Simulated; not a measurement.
## IF (built on the sites of a database entry of BrCl), mode at q = (-0.5, -0.5, 0) of 35.0i cm⁻¹, pattern of space group no. 62: energy from the parent against largest atomic shift, fitted and tested on a withheld row

System: IF (built on the sites of a database entry of BrCl), mode at q = (-0.5, -0.5, 0) of 35.0i cm⁻¹, pattern of space group no. 62, 4 I and 4 F in the cell. Cell as run: a = 3.957, b = 7.569, c = 7.833 Å, angles 90.0, 90.0, 90.0°, 8 atoms. From the study “IF (built on the sites of a database entry of BrCl): following an unstable mode”.

Method: DFT PBEsol, scalar-relativistic, plane waves, norm-conserving pseudopotentials. Settings shared by all rows: cutoff 1142.88 eV. How so shallow a well moves with the k mesh was not tested. Each path keeps the symmetry of its pattern, so a lower phase may lie along a pattern not tried. Molecules or layers are held here by dispersion, which a functional without a dispersion term lacks, so the volume and the soft modes are poorly fixed (LDA binds such crystals far too tightly, GGAs too loosely). Spin-orbit coupling is left out, which can matter for the heavy elements here. The starting cell was built on a prototype and not taken from a measurement, so the phase need not exist.

The table, with one value held back:

```
largest atomic shift (Å)  energy from the parent (meV/atom)
                       0                              0.000
                    0.04                             -0.033
                    0.08                             -0.124
                    0.14                             -0.298
                    0.22                             -0.302
                    0.32                              1.018
                    0.45                                  ?
```

Q: Fit the rows given and predict the energy from the parent at largest atomic shift = 0.45 Å.

**Law.** Measured from the parent, where it is zero, the energy is expanded in even powers of the amplitude, as for a mode whose two signs are alike. In symbols, E = c2 u² + c4 u⁴ + c6 u⁶, with energy from the parent in meV/atom.

**Fit.** Least squares on 5 rows gives c2 = -21.4269, c4 = 320.449 and c6 = -137.868.

```
largest atomic shift (Å)  computed      fit  computed − fit
                    0.04    -0.033  -0.0335          0.0005
                    0.08    -0.124  -0.1240          0.0000
                    0.14    -0.298  -0.2979         -0.0001
                    0.22    -0.302  -0.3020          0.0000
                    0.32     1.018   1.0180          0.0000
```

The quadratic term is negative, so the parent is unstable along this mode; the fit's minimum lies at u = 0.185 Å, 0.364 meV/atom down.

**Prediction.** At largest atomic shift = 0.45 Å the law predicts 7.6566 meV/atom. The computed value is 7.670 meV/atom, 0.0134 above the prediction (0.2 % of it). The row lies beyond the fitted rows, so this is an extrapolation. The miss is 63 times the rms residual of the fit, 0.0002.

Measured cost of this study's runs, whether or not they are used above (IF, cutoff 1142.9 eV), all on 8 threads of Arm Neoverse V2, shared host:

| run | level | atoms | k-mesh | q-mesh | runs | wall time |
| --- | --- | --- | --- | --- | --- | --- |
| SCF | PBEsol | 4 | 4×4×2 | – | 1 | 2.3 s |
| cell relaxation | PBEsol | 4 | 6×6×4 | – | 1 | 50 s |
| cell relaxation | PBEsol | 4 | 8×8×4 | – | 2 | 28 to 78 s each |
| SCF | PBEsol, spin-orbit | 4 | 8×8×4 | – | 1 | 14 s |
| DFPT phonons | PBEsol | 4 | 8×8×4 | – | 1 | 3 min |
| DFPT phonons | PBEsol | 4 | 8×8×4 | 2×2×1 | 1 | 3.3 min |
| SCF | PBEsol | 8 | 8×4×4 | – | 7 | 16 to 18 s each |

[Logs are printed without paths, hosts, clocks, repeated set-up lines and the standing remarks that a program may print on its own settings, such as how far it seeks lower states.]

[Hosts, paths, dates, database ids (printed as entryN), source tags and the programs' standing remarks are cut or masked in the printed files.]
